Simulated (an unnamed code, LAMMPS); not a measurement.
# A ladder of settings on glassy 79SiO2-5MgO-5Li2O-5ZnO-7MnO (mol %) (119 atoms), part 4 of 4

Aim: see how far forces, energy, pressure and gap of glassy 79SiO2-5MgO-5Li2O-5ZnO-7MnO (mol %) (119 atoms) move when the settings change, and what each change costs. A setting counts as converged where the r.m.s. difference of forces stays under 1 % of the r.m.s. force.

unnamed code; Kohn-Sham DFT, PBE, PAW (set soft_2), plane waves.

The cell: 33 Si, 2 Mg, 4 Li, 2 Zn, 3 Mn and 75 O. The quench rate of 50 K/ps far exceeds what a furnace or splat quench reaches. The network of bonds at the start is that of the classical potential that made the cell. Without a Hubbard term or exact exchange, open shells on Mn are likely too delocalised. Only the Γ point is sampled in the main run, in a cell whose shortest periodic width is 12 Å.

So far. Step 10 (Cutoff 200 eV): Forces differ from the reference by 261 meV/Å r.m.s., 28 % of their size, far over a tolerance of 1 %; the energy by +4702 meV/atom, the pressure by +0.68 GPa and the gap by +0.11 eV. The setting is coarser than the default on purpose. Step 11 (Other settings): Forces differ from the reference by 0.78 meV/Å r.m.s., 0.083 % of their size; the gap by +0.028 eV.

## 13. The reference in detail

With the settings judged, the reference run is read for its physics.

Length of the force by element:

```csv
element,coordination,atoms,mean length of the force (eV/Å),spread,least,most
Li,all,4,0.413,0.230,0.242,0.806
Mg,all,2,0.640,0.216,0.425,0.856
Mn,all,3,0.827,0.201,0.550,1.02
O,all,75,1.45,0.646,0.149,2.98
Si,all,33,1.79,0.586,0.711,2.92
Zn,all,2,0.750,0.178,0.572,0.928
```

Löwdin charges by element (they lack the spilled electrons, 0.070 e an atom on average):

| element | coordination | atoms | mean charge (e) | spread | least | most |
| --- | --- | --- | --- | --- | --- | --- |
| Li | all | 4 | 0.798 | 0.015 | 0.773 | 0.814 |
| Mg | all | 2 | 1.64 | 3.0e-4 | 1.64 | 1.64 |
| Mn | all | 3 | 1.33 | 0.0062 | 1.33 | 1.34 |
| O | all | 75 | -0.845 | 0.0785 | -1.05 | -0.776 |
| Si | all | 33 | 1.76 | 0.0464 | 1.67 | 1.83 |
| Zn | all | 2 | 1.50 | 0.0044 | 1.50 | 1.51 |

Magnetic moments by element:

```
element  coordination  atoms  mean moment (μB)  spread    least    most
     Li           all      4            1.0e-4  3.0e-4  -2.0e-4  5.0e-4
     Mg           all      2            3.0e-4  1.0e-4   2.0e-4  4.0e-4
     Mn           all      3              1.37    3.87    -4.10    4.13
      O           all     75            0.0017   0.011  -0.0439  0.0468
     Si           all     33            1.0e-4  7.0e-4   -0.002  0.0027
     Zn           all      2           -4.0e-4  5.0e-4  -9.0e-4  1.0e-4
```

States in the cell by windows of 1 eV, zero at the Fermi level; the larger projections on atomic orbitals stand beside the total:

| from (eV) | to (eV) | total up | total down | O p | Si p | Mn d |
| --- | --- | --- | --- | --- | --- | --- |
| -10 | -9 | 17.1 | 17.1 | 25.8 | 6.0 | 0.0 |
| -9 | -8 | 20.6 | 20.6 | 29.1 | 6.7 | 0.0 |
| -8 | -7 | 16.8 | 16.2 | 21.3 | 2.6 | 0.2 |
| -7 | -6 | 40.5 | 40.6 | 64.1 | 5.1 | 0.6 |
| -6 | -5 | 39.9 | 39.5 | 70.9 | 2.8 | 0.8 |
| -5 | -4 | 42.8 | 42.7 | 78.3 | 1.8 | 1.9 |
| -4 | -3 | 26.9 | 25.4 | 46.8 | 0.8 | 3.5 |
| -3 | -2 | 15.1 | 10.0 | 18.2 | 0.4 | 5.8 |
| -2 | -1 | 1.1 | 3.2 | 1.5 | 0.1 | 2.6 |
| -1 | 0 | 0.0 | 0.5 | 0.2 | 0.0 | 0.3 |
| 0 | 1 | 0.0 | 0.9 | 0.0 | 0.0 | 0.8 |
| 1 | 2 | 2.9 | 10.2 | 0.7 | 0.2 | 9.7 |
| 2 | 3 | 8.0 | 3.2 | 1.1 | 1.1 | 3.0 |
| 3 | 4 | 8.1 | 8.9 | 1.4 | 4.1 | 0.2 |
| 4 | 5 | 13.6 | 14.1 | 2.2 | 9.3 | 0.1 |

The curve was stored every 0.10 eV, coarse against its broadening of 0.08 eV, so these counts are rough.

Between -26 and -10 eV lie 198 more states.

The stored curve holds about 635 of the 683 electrons; the rest, give or take the few that broadening carries across the Fermi level, lie in deeper levels below its range.

Not all projections were asked for or kept, so they needn't add up to the total.

The levels nearest the highest filled one (over half full), pooled over k-points and spins:

| level less the highest filled one (eV) | occupation |
| --- | --- |
| -1.07 | 1 |
| -0.962 | 1 |
| -0.805 | 1 |
| -0.764 | 1 |
| -0.197 | 1 |
| 0 | 1 |
| 1.97 | 0 |
| 2.04 | 0 |
| 2.10 | 0 |
| 2.15 | 0 |
| 2.16 | 0 |
| 2.20 | 0 |

Spin density in the bc plane at fractional x = 0.555, with atoms of Si and Li and Mn and O within 0.2 Å of it.

Ten even steps from '0' (-6.6 e/Å³) to '9' (0.0 e/Å³), each cell a mean:
```
999999999999999999999999999999999
999999999999999999999999999999999
999999999999999999999999999999999
999999999999999999999999999999999
999999999999999999999999999999999
999999999999999999999999999999999
999999999999999999999999999999999
999999999999999999999999999999999
999999999999999999999999999999999
999999999999999999999999999999999
999999999999999999999999999999999
999999999999999999999999999999999
999999999999999999999999999999999
999999999999999999999986799999999
999999999999999999999950489999999
999999999999999999999986799999999
999999999999999999999999999999999
999999999999999999999999999999999
999999999999999999999999999999999
999999999999999999999999999999999
999999999999999999999999999999999
999999999999999999999999999999999
999999999999999999999999999999999
999999999999999999999999999999999
```
Columns run along b (11.7 Å), rows up along c (11.7 Å). Atoms in or near the plane, at fractional coordinates: Si at (0.75, 0.69), Si at (0.13, 0.51), Li at (0.32, 0.71), Mn at (0.71, 0.39), O at (0.96, 0.10), O at (0.52, 0.46), O at (0.05, 0.61), O at (0.58, 0.19), O at (0.87, 0.75), O at (0.07, 0.83).

Electrostatic potential energy in the bc plane at fractional x = 0.555, with atoms of Si and Li and Mn and O within 0.2 Å of it. With pseudopotentials it is smooth inside the atoms' cores, unlike the true potential.

Ten even steps from '0' (-43 eV) to '9' (10 eV), each cell a mean:
```
999987678999865542379999999999999
999888788987620145799999999999999
975688899854520147999999999999999
720169999976765578999999999999999
731279999998888899999999999866887
467899998767899999999987667300465
368999998423689999999973003412564
667999998544789999999861001688887
412699999888899999999985225899998
301578886799999999999998534899999
865312553489999999999999412799999
984000266799999964699999756999999
986201489999999610289887889999999
998767889999999842488621258999999
999888999999999998998400037999999
999988888999988889998621258889999
999863358999876688999877787325999
998730027899865578889999997214899
998852257999877787314899999878888
999887789999988997202799999998888
899999999999999999756899999998633
599999999999999999877789999998300
899999999999999999877789999999644
999988888999998874588899999999999
```
Columns run along b (11.7 Å; values clipped at the 3rd and 97th percentile), rows up along c (11.7 Å). Atoms in or near the plane, at fractional coordinates: Si at (0.75, 0.69), Si at (0.13, 0.51), Li at (0.32, 0.71), Mn at (0.71, 0.39), O at (0.96, 0.10), O at (0.52, 0.46), O at (0.05, 0.61), O at (0.58, 0.19), O at (0.87, 0.75), O at (0.07, 0.83).

Forces differ by site in this geometry: O atoms with 3 neighbours bear 1.9 eV/Å on average, against 1.3 eV/Å for those with 2. Mean Löwdin charges: Li +0.80, Mg +1.64, Mn +1.33, O -0.85, Si +1.76, Zn +1.50 e (they miss 1.2 % of the electrons, so they add up to more than the cell's charge). The cell holds a total moment of 5 μB, from site moments of up to 4.1 μB that point both ways; no search proves this magnetic order the lowest. The largest share in the top eV of filled states is Mn d (61 % of the projected weight), and in the lowest eV of empty states Mn d (80 % of the projected weight).

## 14. Distances and neighbours

Bonds and neighbours are counted at the geometry of the runs.

Density 2.62 g/cm³, 13.33 Å³ an atom.

Pair distribution functions g(r), in bins of 0.2 Å:

```csv
r (Å),total,O-O,O-Si,O-Li,O-Mn,O-Mg,O-Zn
1.50,1.95,0.00,5.55,0.00,0.00,0.00,0.00
1.70,2.59,0.00,7.42,0.00,0.00,0.00,0.00
1.90,0.23,0.00,0.00,2.73,0.00,0.00,5.50
2.10,0.43,0.00,0.00,2.94,3.70,7.70,1.02
2.30,0.17,0.00,0.00,0.81,3.21,0.78,0.81
2.50,1.29,2.95,0.00,1.00,0.88,0.66,0.69
2.70,1.40,3.29,0.00,0.00,0.77,0.59,0.00
2.90,0.51,0.56,0.03,0.49,0.00,0.00,0.49
3.10,1.02,1.01,0.36,0.43,0.30,0.42,0.42
3.30,0.92,0.97,0.70,1.14,1.03,0.00,0.40
3.50,0.87,0.48,1.21,1.38,0.00,1.38,1.41
3.70,1.05,0.73,1.70,1.24,0.40,0.93,0.95
3.90,1.00,0.69,1.55,0.81,1.69,1.11,0.83
4.10,1.27,0.88,1.71,2.02,1.67,0.98,1.50
4.30,1.00,0.45,1.58,0.79,1.50,1.83,1.14
4.50,1.01,1.00,0.92,1.45,1.52,0.82,1.46
4.70,1.09,1.33,0.72,0.86,1.27,1.91,1.91
4.90,1.02,1.42,0.58,1.06,0.83,1.24,0.87
5.10,1.05,1.36,0.63,0.81,0.44,0.65,0.98
5.30,0.89,1.15,0.70,0.67,0.90,0.45,0.75
5.50,1.00,1.04,0.99,0.90,0.74,0.70,0.99
5.70,1.01,0.85,1.16,1.50,0.79,0.52,0.39
```

Bonds by pair of elements; cutoffs follow the first minimum of g(r), held within bounds set by covalent radii, and pairs that aren't listed don't count as bonded:

| pair A-B | cutoff (Å) | bonds | mean length (Å) | spread (Å) | shortest (Å) | B about A | A about B |
| --- | --- | --- | --- | --- | --- | --- | --- |
| O-Si | 2.08 | 132 | 1.61 | 0.033 | 1.54 | 1.76 | 4 |
| O-Li | 2.43 | 14 | 2.09 | 0.141 | 1.95 | 0.187 | 3.5 |
| O-Mn | 2.58 | 13 | 2.23 | 0.105 | 2.12 | 0.173 | 4.33 |
| O-Mg | 2.43 | 9 | 2.11 | 0.086 | 2.02 | 0.12 | 4.5 |
| O-Zn | 2.2 | 6 | 1.97 | 0.04 | 1.92 | 0.08 | 3 |

The cutoffs for O-Mn and O-Mg fall short of the minimum of g(r), so counts run low and odd coordinations can be artefacts.

How many atoms have how many bonded neighbours:

| element | mean | 2 | 3 | 4 | 5 |
| --- | --- | --- | --- | --- | --- |
| Li | 3.5 | 1 | 1 | 1 | 1 |
| Mg | 4.5 | 0 | 0 | 1 | 1 |
| Mn | 4.33 | 0 | 0 | 2 | 1 |
| O | 2.32 | 55 | 16 | 4 | 0 |
| Si | 4 | 0 | 0 | 33 | 0 |
| Zn | 3 | 0 | 2 | 0 | 0 |

Bond angles, per cent of each kind in bins of 5°:

```
angle (°)  O-Si-O  Si-O-Si  O-Mn-O  O-Li-O  Li-O-Si
    65–70     0.0      0.0     4.5     5.0      0.0
    70–75     0.0      0.0     0.0     5.0      0.0
    75–80     0.0      0.0     0.0     0.0      0.0
    80–85     0.0      0.0    13.6     5.0      5.3
    85–90     0.0      0.0    18.2    10.0      5.3
    90–95     0.0      0.0     9.1     5.0     10.5
   95–100     4.0      0.0     9.1    10.0     15.8
  100–105    17.7      0.0    13.6    10.0     10.5
  105–110    37.4      0.0     4.5    10.0      5.3
  110–115    23.2      0.0     0.0    10.0      0.0
  115–120    12.6      0.0     0.0     0.0     10.5
  120–125     3.5      1.8     4.5     0.0      5.3
  125–130     1.0      5.3     4.5    15.0     21.1
  130–135     0.5     10.5     0.0     0.0      0.0
  135–140     0.0     21.1     0.0     0.0      0.0
  140–145     0.0     10.5     4.5     0.0      5.3
  145–150     0.0      8.8     0.0     0.0      0.0
  150–155     0.0      7.0     4.5     5.0      0.0
  155–160     0.0     10.5     4.5     5.0      5.3
  160–165     0.0      3.5     4.5     5.0      0.0
  165–170     0.0     10.5     0.0     0.0      0.0
  170–175     0.0      8.8     0.0     0.0      0.0
  175–180     0.0      1.8     0.0     0.0      0.0
```

Bond angles (no mean is given where the spread exceeds 20°):

| angle | count | mean (°) | spread (°) |
| --- | --- | --- | --- |
| O-Si-O | 198 | 109 | 6 |
| Si-O-Si | 57 | 149 | 14.5 |
| O-Mn-O | 22 | - | - |
| O-Li-O | 20 | - | - |
| Li-O-Si | 19 | 113 | 19.3 |

Oxygen atoms by the number of network formers (Si, P, Ge, B, Al, As, Ga) bound to them:

```csv
network formers bound to O,O atoms,per cent
0,0,0
1,18,24
2,57,76
```

Network units: each former by its oxygen neighbours and how many of them bridge to another former:

```csv
former,O neighbours,bridging O,atoms
Si,4,2,3
Si,4,3,12
Si,4,4,18
```

Bond length by coordination (bonds to H left out):

| element | coordination | atoms | mean bond length (Å) |
| --- | --- | --- | --- |
| Li | 2 | 1 | 2.00 |
| Li | 3 | 1 | 2.03 |
| Li | 4 | 1 | 2.05 |
| Li | 5 | 1 | 2.20 |
| Mg | 4 | 1 | 2.09 |
| Mg | 5 | 1 | 2.13 |
| Mn | 4 | 2 | 2.23 |
| Mn | 5 | 1 | 2.25 |
| O | 2 | 55 | 1.63 |
| O | 3 | 16 | 1.89 |
| O | 4 | 4 | 2.00 |

Rings of the network by King's shortest-path rule, up to 12 atoms, one path for each pair of neighbours; H, halogens, alkali and alkaline-earth atoms are left out, and the last column divides by all other atoms, bonded or not:

```csv
ring size (atoms),rings,per network atom
4,2,0.018
6,1,0.009
8,11,0.097
10,22,0.195
12,12,0.106
```

First main peaks of g(r), for some of the pairs, lie near 2.6 Å (O-O), 1.6 Å (O-Si), 2.0 Å (O-Li), 2.2 Å (O-Mn), 2.1 Å (O-Mg) and 2.0 Å (O-Zn). The O-Si-O angle averages 109° with a spread of 6°. Counting bonds to Si alone, not to Mn and Zn, 76 % of the oxygens join two of these atoms and 24 % one. The commonest Si unit has 4 oxygens, 4 of them shared with other formers (18 of 33 atoms). Rings of 10 atoms are the most common (46 % of those counted); sizes run from 4 to 12, where the search stops.

Local excerpt of 11 atoms (numbers count through the whole input) about O93, whose charge lies farthest from its element's mean; x, y, z are measured from there.

```csv
atom,x,y,z,distance (Å),bonds,Löwdin charge (e),moment (μB),Fx,Fy,Fz (eV/Å)
O93,0.00,0.00,0.00,0.00,3,-1.05,0.00,0.81,0.29,1.98
Si3,-0.70,-0.07,-1.40,1.57,4,1.74,0.00,0.76,-1.09,-1.48
Mg35,1.22,-1.35,0.87,2.02,5,1.64,0.00,0.19,-0.37,0.07
Mg34,0.77,1.72,0.99,2.13,4,1.64,0.00,0.50,0.34,-0.61
O77,-0.17,1.17,-2.26,2.56,2,-0.81,0.00,-0.84,0.97,-0.16
O112,-2.27,-0.33,-1.28,2.63,2,-0.78,0.00,-0.55,1.27,0.48
O106,-0.11,-1.36,-2.35,2.72,2,-0.82,0.00,0.78,-0.06,0.14
O96,2.39,0.58,1.38,2.82,4,-1.03,0.03,-1.50,0.92,1.63
O88,2.79,-1.05,-0.50,3.02,3,-1.02,0.00,-0.61,-0.86,-0.24
O95,-0.15,-2.95,0.93,3.10,3,-0.87,0.00,0.04,1.33,-0.36
O61,-0.95,1.95,2.28,3.15,3,-0.86,0.00,0.24,-1.21,-1.19
```

The column of bonds counts only the pairs O-Si within 2.08 Å, O-Li within 2.43 Å, O-Mn within 2.58 Å, O-Mg within 2.43 Å, O-Zn within 2.20 Å; other neighbours, such as metal atoms beside each other in a compound, aren't counted, and periodic images can show an atom twice.

## 15. Results

```
free energy per atom                             : -728.1718 eV/atom
pressure                                         : 4.784 GPa
r.m.s. force component                           : 0.9332 eV/Å
gap (highest filled to lowest empty level) : 1.974 eV
wall time of the 9 DFT runs                      : 17 min
```

Tightening the reference moves its forces by 0.058 % with a cutoff of 500 eV and 0.17 % with the k-mesh 2×2×2, within the tolerance. Of the other numerical variants, cutoff 200 eV (28 %) lies over 1 %. Among the changes of functional, dispersion, potentials or spin set against this reference that can be judged, functional r2SCAN (500 eV) moves the forces most, by 134 meV/Å r.m.s. (14 %). Left aside here: hamiltonian.hubbard.double_counting = "amf" and hamiltonian.hubbard.sites = [{"species": "Mn", "l": "d", "u_eff": 2.0}] (0.78 meV/Å).

The highest filled and lowest empty levels differ by 1.97 eV (at Γ alone); a semilocal functional tends to put such gaps too low. In a disordered cell it changes from sample to sample, and tail or defect levels can set it. Forces differ by site in this geometry: O atoms with 3 neighbours bear 1.9 eV/Å on average, against 1.3 eV/Å for those with 2.

**Limits.** The geometry was minimised with a classical potential after classical dynamics and isn't relaxed at this level: its force components are 0.93 eV/Å r.m.s. The run was spin polarised, started with 2 moments up and 1 down in a pattern of our own, ending at 5.0 μB in the cell; that starting order needn't be the real material's, and it bears on forces, charges and levels. With open d shells in the cell, the gap can be one between d levels of these ions, not the gap of the host. The pressure of 4.8 GPa belongs to a cell and atoms that aren't relaxed at this level.

Wall times in the study that this comes from, which may hold more runs than are used here (Li4Mg2Mn3Zn2Si33O75, 119 atoms), on shared hosts:

| program | run | level | k-mesh | cutoff | hardware | wall time |
| --- | --- | --- | --- | --- | --- | --- |
| unnamed code | SCF and DOS | PBE, spin-polarised | 1×1×1 | 420 eV | 8 threads of Arm Neoverse V2 | 47 s |
| unnamed code | SCF and DOS | PBE, spin-polarised | 2×2×2 | 420 eV | 8 threads of Arm Neoverse V2 | 7.5 min |
| unnamed code | SCF and DOS | PBE, spin-polarised | 1×1×1 | 500 eV | 8 threads of Arm Neoverse V2 | 55 s |
| unnamed code | SCF and DOS | PBEsol, spin-polarised | 1×1×1 | 420 eV | 8 threads of Arm Neoverse V2 | 46 s |
| unnamed code | SCF and DOS | PBE+D3(BJ), spin-polarised | 1×1×1 | 420 eV | 8 threads of Arm Neoverse V2 | 43 s |
| unnamed code | SCF and DOS | r2SCAN, spin-polarised | 1×1×1 | 500 eV | 8 threads of Arm Neoverse V2 | 1.9 min |
| unnamed code | SCF and DOS | PBE, spin-polarised | 1×1×1 | 930 eV | 8 threads of Arm Neoverse V2 | 3.3 min |
| unnamed code | SCF and DOS (altered settings) | PBE, spin-polarised | 1×1×1 | 200 eV | 8 threads of Arm Neoverse V2 | 17 s |
| unnamed code | SCF and DOS | PBE+U, spin-polarised | 1×1×1 | 420 eV | 8 threads of Arm Neoverse V2 | 45 s |

[Logs are printed without paths, hosts, clocks, repeated set-up lines and the standing remarks that a program may print on its own settings, such as how far it seeks lower states.]

[Hosts, paths, dates, database ids (printed as entryN), source tags and the programs' standing remarks are cut or masked in the printed files.]
